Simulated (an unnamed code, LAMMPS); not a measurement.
# Charge trapping in amorphous ZrO2 (84 atoms), part 4 of 4

Does an extra electron or hole in amorphous ZrO2 (84 atoms) stay spread out, or do the atoms trap it?

unnamed code; Kohn-Sham DFT, PBE, PAW (set soft_2), plane waves.

The cell: 28 Zr and 56 O. The quench rate of 50 K/ps is orders of magnitude faster than experiment. The network of bonds at the start is that of the classical potential that made the cell. Sampling is at Γ alone, for a cell whose shortest periodic width is 10 Å.

So far. Step 7 (An extra electron, levels at the relaxed geometry): The distance from Zr21 to O61 changes most, from 2.22 Å in the neutral cell to 2.28 Å. Step 8 (Neutral at the geometry of the electron): Neutral at the geometry of the electron: the energy stands 0.627 eV above that of the reference.

## Step 9: An extra hole, atoms held

The electron count changes by one with the atoms held: a vertical process, on a uniform background, with spin and a narrow Fermi–Dirac smearing. Its energy against the neutral cell hangs on the program's zero of potential.

input.yaml

```yaml
crystal:
  lattice:
    - [10.3283, 0.0, 0.0]
    - [0.0, 10.3283, 0.0]
    - [0.0, 0.0, 10.3283]
  atoms:
    [... the 84 atom lines of step 4 ...]
total_charge: 1
kpoints:
  mp_grid: { grid: [1, 1, 1] }
hamiltonian:
  xc: pbe
scf:
  occupations: { method: fermi_dirac, width: 0.01 }
  lower_state_search: "off"
output:
  forces: true
  stress: true
  populations: true
  dos:
    method: { smearing: { sigma: 0.08 } }
    de: 0.1
    projected: { site_lists: { O: [O], Zr: [Zr] } }
  eigenvalues: true
  write_density: true
  write_potential: true
  volumetric_format: npy
magnetization:
  spin_polarized: true
  initial_magnetization: 1
```

Run with:

```bash
> dft run input.yaml --threads 4 --pin off --max-ram 8192MiB --backend cpu --events-out ev --progress --plain --runs-dir out
```

Numbers of over 12 decimals in the logs are rounded to 6 here.

Log:

```text
[...]
Crystal: 84 atoms, lattice volume = 1101.759 Å³
Basis set: ecut = 420 eV, 21559 PW (Γ), exchange–correlation on 144×144×144 points (8 copies of the dense FFT grid, shifted against one another)
Bands: 420, of which v1, the nominal top of the filled ones, is band 336 counted from 1 (335 counted from 0)
Symmetry: 1 space group operations
[...]
k-points: 1
[...]
Starting moments: Σ|m| = 1 μB on 84 of 84 sites
[...]
SCF iter   1: F=—  HF=-149074.904854 eV  |F-HF|=—  |Δ(HF+E_count)|=         —  Δρ=2.85e-2 (↑2.75e-2 ↓2.85e-2)  dr2=4.00e1  dr2_m=1.09e-1  M=1.000 μB ∫|m|=1.057 μB  β_m=1.00  ethr=3.10e-3  ⟨swp⟩=4.0  Hψ=2988  notcnv=0  defer=52
[...]
SCF iter   2: F=—  HF=-149070.248035 eV  |F-HF|=—  |Δ(HF+E_count)|=         —  Δρ=2.02e-2 (↑1.95e-2 ↓2.02e-2)  dr2=1.83e1  dr2_m=8.00e-2  M=0.900 μB ∫|m|=1.066 μB  β_m=0.30  ethr=3.10e-3  ⟨swp⟩=3.0  Hψ=1342  notcnv=0  defer=148
[...]
SCF iter  11: F=—  HF=-149067.913163 eV  |F-HF|=—  |Δ(HF+E_count)|=   2.01e-3  Δρ=6.66e-4 (↑4.94e-4 ↓6.66e-4)  dr2=7.35e-3  dr2_m=1.73e-3  M=0.996 μB ∫|m|=1.172 μB  β_m=0.30  ethr=1.54e-5  ⟨swp⟩=3.5  Hψ=1024  notcnv=0  defer=148
[...]
SCF iter  13: F=—  HF=-149067.917472 eV  |F-HF|=—  |Δ(HF+E_count)|=   2.38e-3  Δρ=4.34e-4 (↑2.69e-4 ↓4.34e-4)  dr2=5.55e-3  dr2_m=4.74e-4  M=0.997 μB ∫|m|=1.182 μB  β_m=0.51  ethr=6.04e-7  ⟨swp⟩=2.0  Hψ=1080  notcnv=0  defer=148
[...]
SCF iter  27: F=-149067.922051 eV  HF=-149067.922051 eV  |F-HF|=9.92e-9  |Δ(HF+E_count)|=  4.95e-10  Δρ=7.91e-7 (↑2.11e-7 ↓7.91e-7)  dr2=1.35e-8  dr2_m=1.31e-9  M=0.998 μB ∫|m|=1.193 μB  β_m=0.33  ethr=2.11e-12  ⟨swp⟩=5.0  Hψ=3666  notcnv=0
SCF iter  28: F=-149067.922051 eV  HF=-149067.922051 eV  |F-HF|=1.63e-9  |Δ(HF+E_count)|=  3.20e-10  Δρ=3.44e-7 (↑1.14e-7 ↓3.44e-7)  dr2=2.81e-9  dr2_m=2.34e-10  M=0.998 μB ∫|m|=1.193 μB  ethr=2.01e-12  ⟨swp⟩=5.0  Hψ=3381  notcnv=0
SCF 1 converged in 28 iterations: F = -149067.922051 eV  dr2 = 2.81e-9
[...]
SCF converged after 28 iterations
Magnetization: 0.9978 μB (335.9989 up, 335.0011 down)
Absolute magnetization: 1.1942 μB (∫|ρ↑−ρ↓|, with the PAW one-centre terms)
[...]
Per-site moments (μB) at R_I (Å): [(-0.0011027, 0.835564), (-0.000557127, 0.866095), (-0.000540487, 0.840060), (-0.00263581, 0.825453), (0.000151916, 0.848535), [...]
Free energy (F): -149067.922051 eV
[...]
Internal energy: -149067.916478 eV  (E = F + TS)
E sigma→0 (E₀):  -149067.919265 eV
Entropy (-TS):   -0.005573 eV (-0.066 meV/atom)
Fermi energy:    8.682098 eV
[...]
Σ components = -149067.922051   (vs F -149067.922051, Δ=0.00e0)
--- Forces (eV/Å), atoms counted from 1 ---
  atom   1  Zr     0.10646431    -0.10695892     0.29347055
  atom   2  Zr    -0.03018920     0.04628563     0.12606635
  atom   3  Zr    -0.07315267     0.05390287     0.03985450
  atom   4  Zr    -0.13913855     0.21280844     0.01438472
[...]
atom  84  O     -0.04595193     0.03060376    -0.03393737
  max |Σ_I F_I| component: 2.07e-5 eV/Å
--- Stress (GPa, compression-positive) ---
       -4.273317      -1.112576       0.162285
       -1.112576      -1.670678      -0.395423
        0.162285      -0.395423      -1.033303
  P = ⅓ Tr σ = -2.3258 GPa (-23.258 kbar)
--- Band table (eV) ---
[...]
--- Löwdin populations: 84 sites ---
  site symbol       q [e]    m [muB]
     0     Zr     10.5041    -0.0050
     1     Zr     10.5205    -0.0023
     2     Zr     10.5507    -0.0048
[...]
83      O      6.6763     0.0002
  spilling = 0.004295 (of n_electrons = 671.000000)
```

Run time: 48 s. Hardware: 4 threads of Intel Xeon 6975P-C (Granite Rapids), shared host; peak memory 2.6 GiB; 3 min of CPU time.

An extra hole, atoms held: the energy stands 8.74 eV below that of the reference, with a moment of 1.00 μB.

The levels nearest the highest filled one (over half full), pooled over k-points and spins:

| level less the highest filled one (eV) | occupation |
| --- | --- |
| -0.0421 | 0.999 |
| -0.0317 | 0.998 |
| -0.0151 | 0.988 |
| 0 | 0.946 |
| 0.0546 | 0.07 |
| 3.77 | 0 |
| 3.77 | 0 |
| 3.89 | 0 |

Spin density in the bc plane at fractional x = 0.486, with atoms of Zr and O within 0.2 Å of it.

Ten even steps from '_' (-0.10 × 1e-2 e/Å³) to '@' (3.17 × 1e-2 e/Å³), each cell a mean:
```
____..****..______________________________________________
__..****..________________________________________________
____::::__________________________________________________
__________________________________________________________
==..__________________________________________________..==
@@::__________________________________________________::@@
..______________________________________________________..
..________________________________..______________________
__________________________________________________________
__________________________________________________________
____________________________________________..==..________
____________________________________________==@@::________
______________________....__________________....__________
____________________..--::________________________________
______..::____________....________________________________
______::++..______________________________________________
______--++..______________________________________________
______....________________________________________________
__________________________________________________________
__________________________________________________________
__________________________________________________________
__________________________________________________________
__________________________________________________________
______::::________________________________________________
```
Columns run along b (10.3 Å), rows up along c (10.3 Å). Atoms in or near the plane, at fractional coordinates: Zr at (0.16, 0.14), Zr at (0.46, 0.82), Zr at (0.61, 0.46), O at (0.41, 0.44), O at (0.11, 0.95), O at (0.60, 0.68), O at (0.81, 0.53), O at (0.14, 0.33), O at (0.35, 0.11).

## Step 10: An extra hole, atoms relaxed

The atoms now respond to the charge; the energy gained comes from screening by the atoms, from trapping if the charge localises, and from any strain left in the reference.

Input and log are left out; they have the form of those shown for this kind of step.

Wall time 3.8 min (4 threads of Intel Xeon 6975P-C (Granite Rapids), shared host); peak memory 2.6 GiB.

The relaxation converged after 13 steps, 0.128 eV below its start, with a largest force component of 0.018 eV/Å.

An extra hole, atoms relaxed: the energy stands 8.87 eV below that of the reference, with a moment of 1.00 μB.

## Step 11: An extra hole, levels at the relaxed geometry

A single point at the new geometry gives levels and spin density.

input.yaml, the sections that differ from step 9:

```yaml
crystal:
  lattice:
    - [10.3283, 0.0, 0.0]
    - [0.0, 10.3283, 0.0]
    - [0.0, 0.0, 10.3283]
  atoms:
    - { symbol: Zr, position: [0.82638, 0.61933, 0.72602] }
    - { symbol: Zr, position: [0.80357, 0.29264, 0.74052] }
    - { symbol: Zr, position: [0.40012, 0.15242, 0.76868] }
    - { symbol: Zr, position: [0.22922, 0.71152, 0.90881] }
    - { symbol: Zr, position: [0.00847, 0.47913, 0.14318] }
    - { symbol: Zr, position: [0.4852, 0.15473, 0.14268] }
    [... 72 atom lines left out ...]
    - { symbol: O, position: [0.85574, 0.57061, 0.24424] }
    - { symbol: O, position: [0.7302, 0.3039, 0.26567] }
    - { symbol: O, position: [0.39258, 0.11345, 0.56302] }
    - { symbol: O, position: [0.74537, 0.29995, 0.54114] }
    - { symbol: O, position: [0.02394, 0.13045, 0.03737] }
    - { symbol: O, position: [0.50053, 0.34613, 0.11521] }
# total_charge, kpoints, hamiltonian, scf, output, magnetization: as in step 9
```

Log:

```text
[...]
Crystal: 84 atoms, lattice volume = 1101.759 Å³
Basis set: ecut = 420 eV, 21559 PW (Γ), exchange–correlation on 144×144×144 points (8 copies of the dense FFT grid, shifted against one another)
Bands: 420, of which v1, the nominal top of the filled ones, is band 336 counted from 1 (335 counted from 0)
Symmetry: 1 space group operations
[...]
k-points: 1
[...]
Starting moments: Σ|m| = 1 μB on 84 of 84 sites
[...]
SCF iter   1: F=—  HF=-149075.025765 eV  |F-HF|=—  |Δ(HF+E_count)|=         —  Δρ=3.05e-2 (↑2.75e-2 ↓3.05e-2)  dr2=4.09e1  dr2_m=5.01e-1  M=1.000 μB ∫|m|=1.078 μB  β_m=1.00  ethr=3.10e-3  ⟨swp⟩=4.0  Hψ=2988  notcnv=0  defer=52
[...]
SCF iter   2: F=—  HF=-149070.308986 eV  |F-HF|=—  |Δ(HF+E_count)|=         —  Δρ=1.97e-2 (↑1.96e-2 ↓1.97e-2)  dr2=1.81e1  dr2_m=7.34e-3  M=1.000 μB ∫|m|=1.116 μB  β_m=0.30  ethr=3.10e-3  ⟨swp⟩=2.5  Hψ=1420  notcnv=0  defer=152
[...]
SCF iter   8: F=—  HF=-149068.037681 eV  |F-HF|=—  |Δ(HF+E_count)|=   1.48e-2  Δρ=4.85e-4 (↑4.46e-4 ↓4.85e-4)  dr2=5.76e-3  dr2_m=7.12e-4  M=1.000 μB ∫|m|=1.147 μB  β_m=0.30  ethr=2.30e-6  ⟨swp⟩=2.0  Hψ=1239  notcnv=0  defer=148
[...]
SCF iter  10: F=—  HF=-149068.047396 eV  |F-HF|=—  |Δ(HF+E_count)|=   6.38e-3  Δρ=4.11e-4 (↑1.21e-4 ↓4.11e-4)  dr2=3.61e-3  dr2_m=2.95e-4  M=1.000 μB ∫|m|=1.158 μB  β_m=0.53  ethr=4.93e-7  ⟨swp⟩=2.5  Hψ=1163  notcnv=0  defer=148
[...]
SCF iter  17: F=-149068.049938 eV  HF=-149068.049938 eV  |F-HF|=5.01e-9  |Δ(HF+E_count)|=   2.44e-8  Δρ=9.85e-7 (↑7.59e-7 ↓9.85e-7)  dr2=3.47e-8  dr2_m=1.62e-9  M=1.000 μB ∫|m|=1.161 μB  β_m=0.67  ethr=1.49e-11  ⟨swp⟩=16.5  Hψ=6110  notcnv=0
SCF iter  18: F=-149068.049938 eV  HF=-149068.049938 eV  |F-HF|=2.91e-9  |Δ(HF+E_count)|=   1.68e-8  Δρ=3.26e-7 (↑3.25e-7 ↓3.26e-7)  dr2=5.81e-9  dr2_m=1.31e-10  M=1.000 μB ∫|m|=1.161 μB  ethr=5.17e-12  ⟨swp⟩=5.0  Hψ=4371  notcnv=0
SCF 1 converged in 18 iterations: F = -149068.049938 eV  dr2 = 5.81e-9
[...]
SCF converged after 18 iterations
Magnetization: 1.0000 μB (336.0000 up, 335.0000 down)
Absolute magnetization: 1.1626 μB (∫|ρ↑−ρ↓|, with the PAW one-centre terms)
[...]
Per-site moments (μB) at R_I (Å): [(5.412666768991135e-5, 0.836616), (0.000148591, 0.868013), (0.00215482, 0.841873), (-0.00528691, 0.827837), (-4.4053177764700644e-5, 0.846110), [...]
Free energy (F): -149068.049938 eV
[...]
Internal energy: -149068.049937 eV  (E = F + TS)
E sigma→0 (E₀):  -149068.049937 eV
Entropy (-TS):   -0.000001 eV (-0.000 meV/atom)
Fermi energy:    8.864547 eV
[...]
Σ components = -149068.049938   (vs F -149068.049938, Δ=0.00e0)
--- Forces (eV/Å), atoms counted from 1 ---
  atom   1  Zr    -0.00889102     0.00392629    -0.01288344
  atom   2  Zr     0.00174776    -0.01249710    -0.00209714
  atom   3  Zr    -0.00809524    -0.00135692     0.00064186
  atom   4  Zr     0.01366235     0.00556430    -0.00034933
[...]
atom  84  O      0.00323886     0.00037244    -0.00000353
  max |Σ_I F_I| component: 1.60e-5 eV/Å
--- Stress (GPa, compression-positive) ---
       -4.501507      -1.303384      -0.275257
       -1.303384      -2.269109      -0.645030
       -0.275257      -0.645030      -1.331463
  P = ⅓ Tr σ = -2.7007 GPa (-27.007 kbar)
--- Band table (eV) ---
[...]
--- Löwdin populations: 84 sites ---
  site symbol       q [e]    m [muB]
     0     Zr     10.5035    -0.0007
     1     Zr     10.5225     0.0002
     2     Zr     10.5547     0.0003
[...]
83      O      6.6743    -0.0001
  spilling = 0.004293 (of n_electrons = 671.000000)
```

It took 35 s on 4 threads; peak memory 2.6 GiB.

An extra hole, levels at the relaxed geometry: the energy stands 8.87 eV below that of the reference, with a moment of 1.00 μB.

The surroundings of O63, which holds the most spin, nearest first, numbered as they follow in the input and with coordinates relative to it.

| atom | x | y | z | distance (Å) | Löwdin charge (e) | moment (μB) |
| --- | --- | --- | --- | --- | --- | --- |
| O63 | 0.00 | 0.00 | 0.00 | 0.00 | -0.55 | 0.47 |
| Zr8 | 1.56 | -0.88 | -1.27 | 2.20 | 1.49 | 0.00 |
| Zr4 | -1.39 | 1.68 | -0.39 | 2.21 | 1.47 | -0.01 |
| Zr24 | -0.67 | -1.71 | 1.24 | 2.21 | 1.45 | 0.00 |
| O39 | -0.27 | -2.20 | -0.90 | 2.39 | -0.72 | 0.12 |
| O45 | 2.42 | 0.24 | 0.73 | 2.54 | -0.65 | 0.11 |
| O53 | -0.21 | 2.15 | 1.38 | 2.56 | -0.69 | 0.09 |
| O47 | -2.11 | 0.43 | -1.84 | 2.84 | -0.66 | 0.05 |
| O69 | -2.55 | -1.40 | 0.38 | 2.94 | -0.66 | 0.01 |
| O61 | 1.44 | 0.51 | -2.64 | 3.06 | -0.65 | 0.01 |
| O84 | 1.41 | -2.09 | 1.75 | 3.07 | -0.67 | 0.00 |
| O38 | -0.47 | 2.48 | -1.98 | 3.21 | -0.67 | 0.00 |
| Zr25 | 1.90 | 2.12 | 1.67 | 3.30 | 1.52 | 0.00 |

The distance from O63 to O45 changes most, from 2.68 Å in the neutral cell to 2.54 Å.

The levels nearest the highest filled one (over half full), pooled over k-points and spins:

| level less the highest filled one (eV) | occupation |
| --- | --- |
| -0.0512 | 1 |
| -0.0353 | 1 |
| -0.0024 | 1 |
| 0 | 1 |
| 0.270 | 0 |
| 3.73 | 0 |
| 3.73 | 0 |
| 3.82 | 0 |

Spin density in the ac plane at fractional y = 0.095, with atoms of Zr and O within 0.2 Å of it.

Ten even steps from '_' (-0.05 × 1e-2 e/Å³) to '@' (2.37 × 1e-2 e/Å³), each cell a mean:
```
__________________________..::____________________________
__________________________==@@::__________________________
__________________________..::..__________________________
__________________________________________________________
__________....____________________________________________
__________..::________....________________________________
__________________________________________::....__________
__________________________________________________________
______________________....________________________________
____________________..##**..______________________________
____________________..--::________________________________
____________________..::__________________________________
__________________________________________________________
__________________________________________________________
__________________________________________________________
__________________________________________________________
____________________________________________________....__
________________________________________________..::::..__
__________________________________________________________
__________________________________________________________
__________________________________________________________
__________________________________________________________
__________________________________________________________
__________________________________________________________
```
Columns run along a (10.3 Å), rows up along c (10.3 Å). Atoms in or near the plane, at fractional coordinates: Zr at (0.14, 0.57), Zr at (0.11, 0.21), O at (0.48, 0.95), O at (0.68, 0.11), O at (0.76, 0.72), O at (0.21, 0.77), O at (0.89, 0.27), O at (0.39, 0.56).

## Step 12: Neutral at the geometry of the hole

The neutral cell at the new geometry gives the energy of that geometry without the charge.

Input and log are left out; they have the form of those shown for this kind of step.

Run time: 13 s. Hardware: 4 threads of Intel Xeon 6975P-C (Granite Rapids), shared host; peak memory 1.6 GiB; 47 s of CPU time.

Neutral at the geometry of the hole: the energy stands 0.506 eV above that of the reference.

## Step 13: Energies and spread of the extra charge

Energies are differences within one cell and functional; the shift is the gain plus the neutral cell's energy at the new geometry, that is how much cheaper the vertical process becomes there. The spread is the participation number of the site moments (1/Σw², over the spin inside atomic spheres), with the atom that holds the largest share and the spin that the spheres hold in all.

| carrier | charged less neutral, atoms held (eV) | gain on relaxing (eV) | neutral cell at that geometry, less the reference (eV) | shift of the vertical energy (eV) | spread, atoms held | spread, relaxed |
| --- | --- | --- | --- | --- | --- | --- |
| electron | 12.445 | 0.355 | 0.627 | 0.982 | 20; Zr21 13 % of 0.42 μB | 6; Zr21 33 % of 0.37 μB |
| hole | -8.739 | 0.128 | 0.506 | 0.634 | 26; O63 10 % of 1.00 μB | 4; O63 47 % of 0.99 μB |

## Step 14: What came out

The extra electron gains 0.35 eV as the atoms relax, and its spin goes from about 20 to 6 atoms: the atoms trap it, with the largest share on Zr21. With the atoms held, the spheres hold only 0.42 of the 1.00 μB, so the spread is read from a small part of the spin. The extra hole gains 0.13 eV as the atoms relax, and its spin goes from about 26 to 4 atoms: the atoms trap it, with the largest share on O63. The O63–O45 distance goes from 2.68 to 2.54 Å. Adding the two vertical energies gives 3.71 eV, against a gap of 3.65 eV in the neutral cell. The zero of the potential cancels in this sum; the excess isn't taken apart here: charging of a small cell, filling of bands on a coarse mesh and the attraction to the background can all enter.

**Limits.** Single energies of charged cells hang on the program's zero of potential. In the spin-polarised runs the search for a state of lower energy was switched off. No distortion was seeded, so a trapped state behind a barrier can't be found. Local and semilocal functionals favour spread-out charges, so trapping can be missed. The stress is far from hydrostatic: its diagonal is -5.0, -2.4, -1.6 GPa, compression counted positive. The pressure of -3.0 GPa means that a free cell would contract at this level. Charged cells carry a uniform background, with no correction for images.

The DFT runs together took 9.6 min of wall time.

[Logs are printed without paths, hosts, clocks, repeated set-up lines and the standing remarks that a program may print on its own settings, such as how far it seeks lower states.]

[Hosts, paths, dates, database ids (printed as entryN), source tags and the programs' standing remarks are cut or masked in the printed files.]
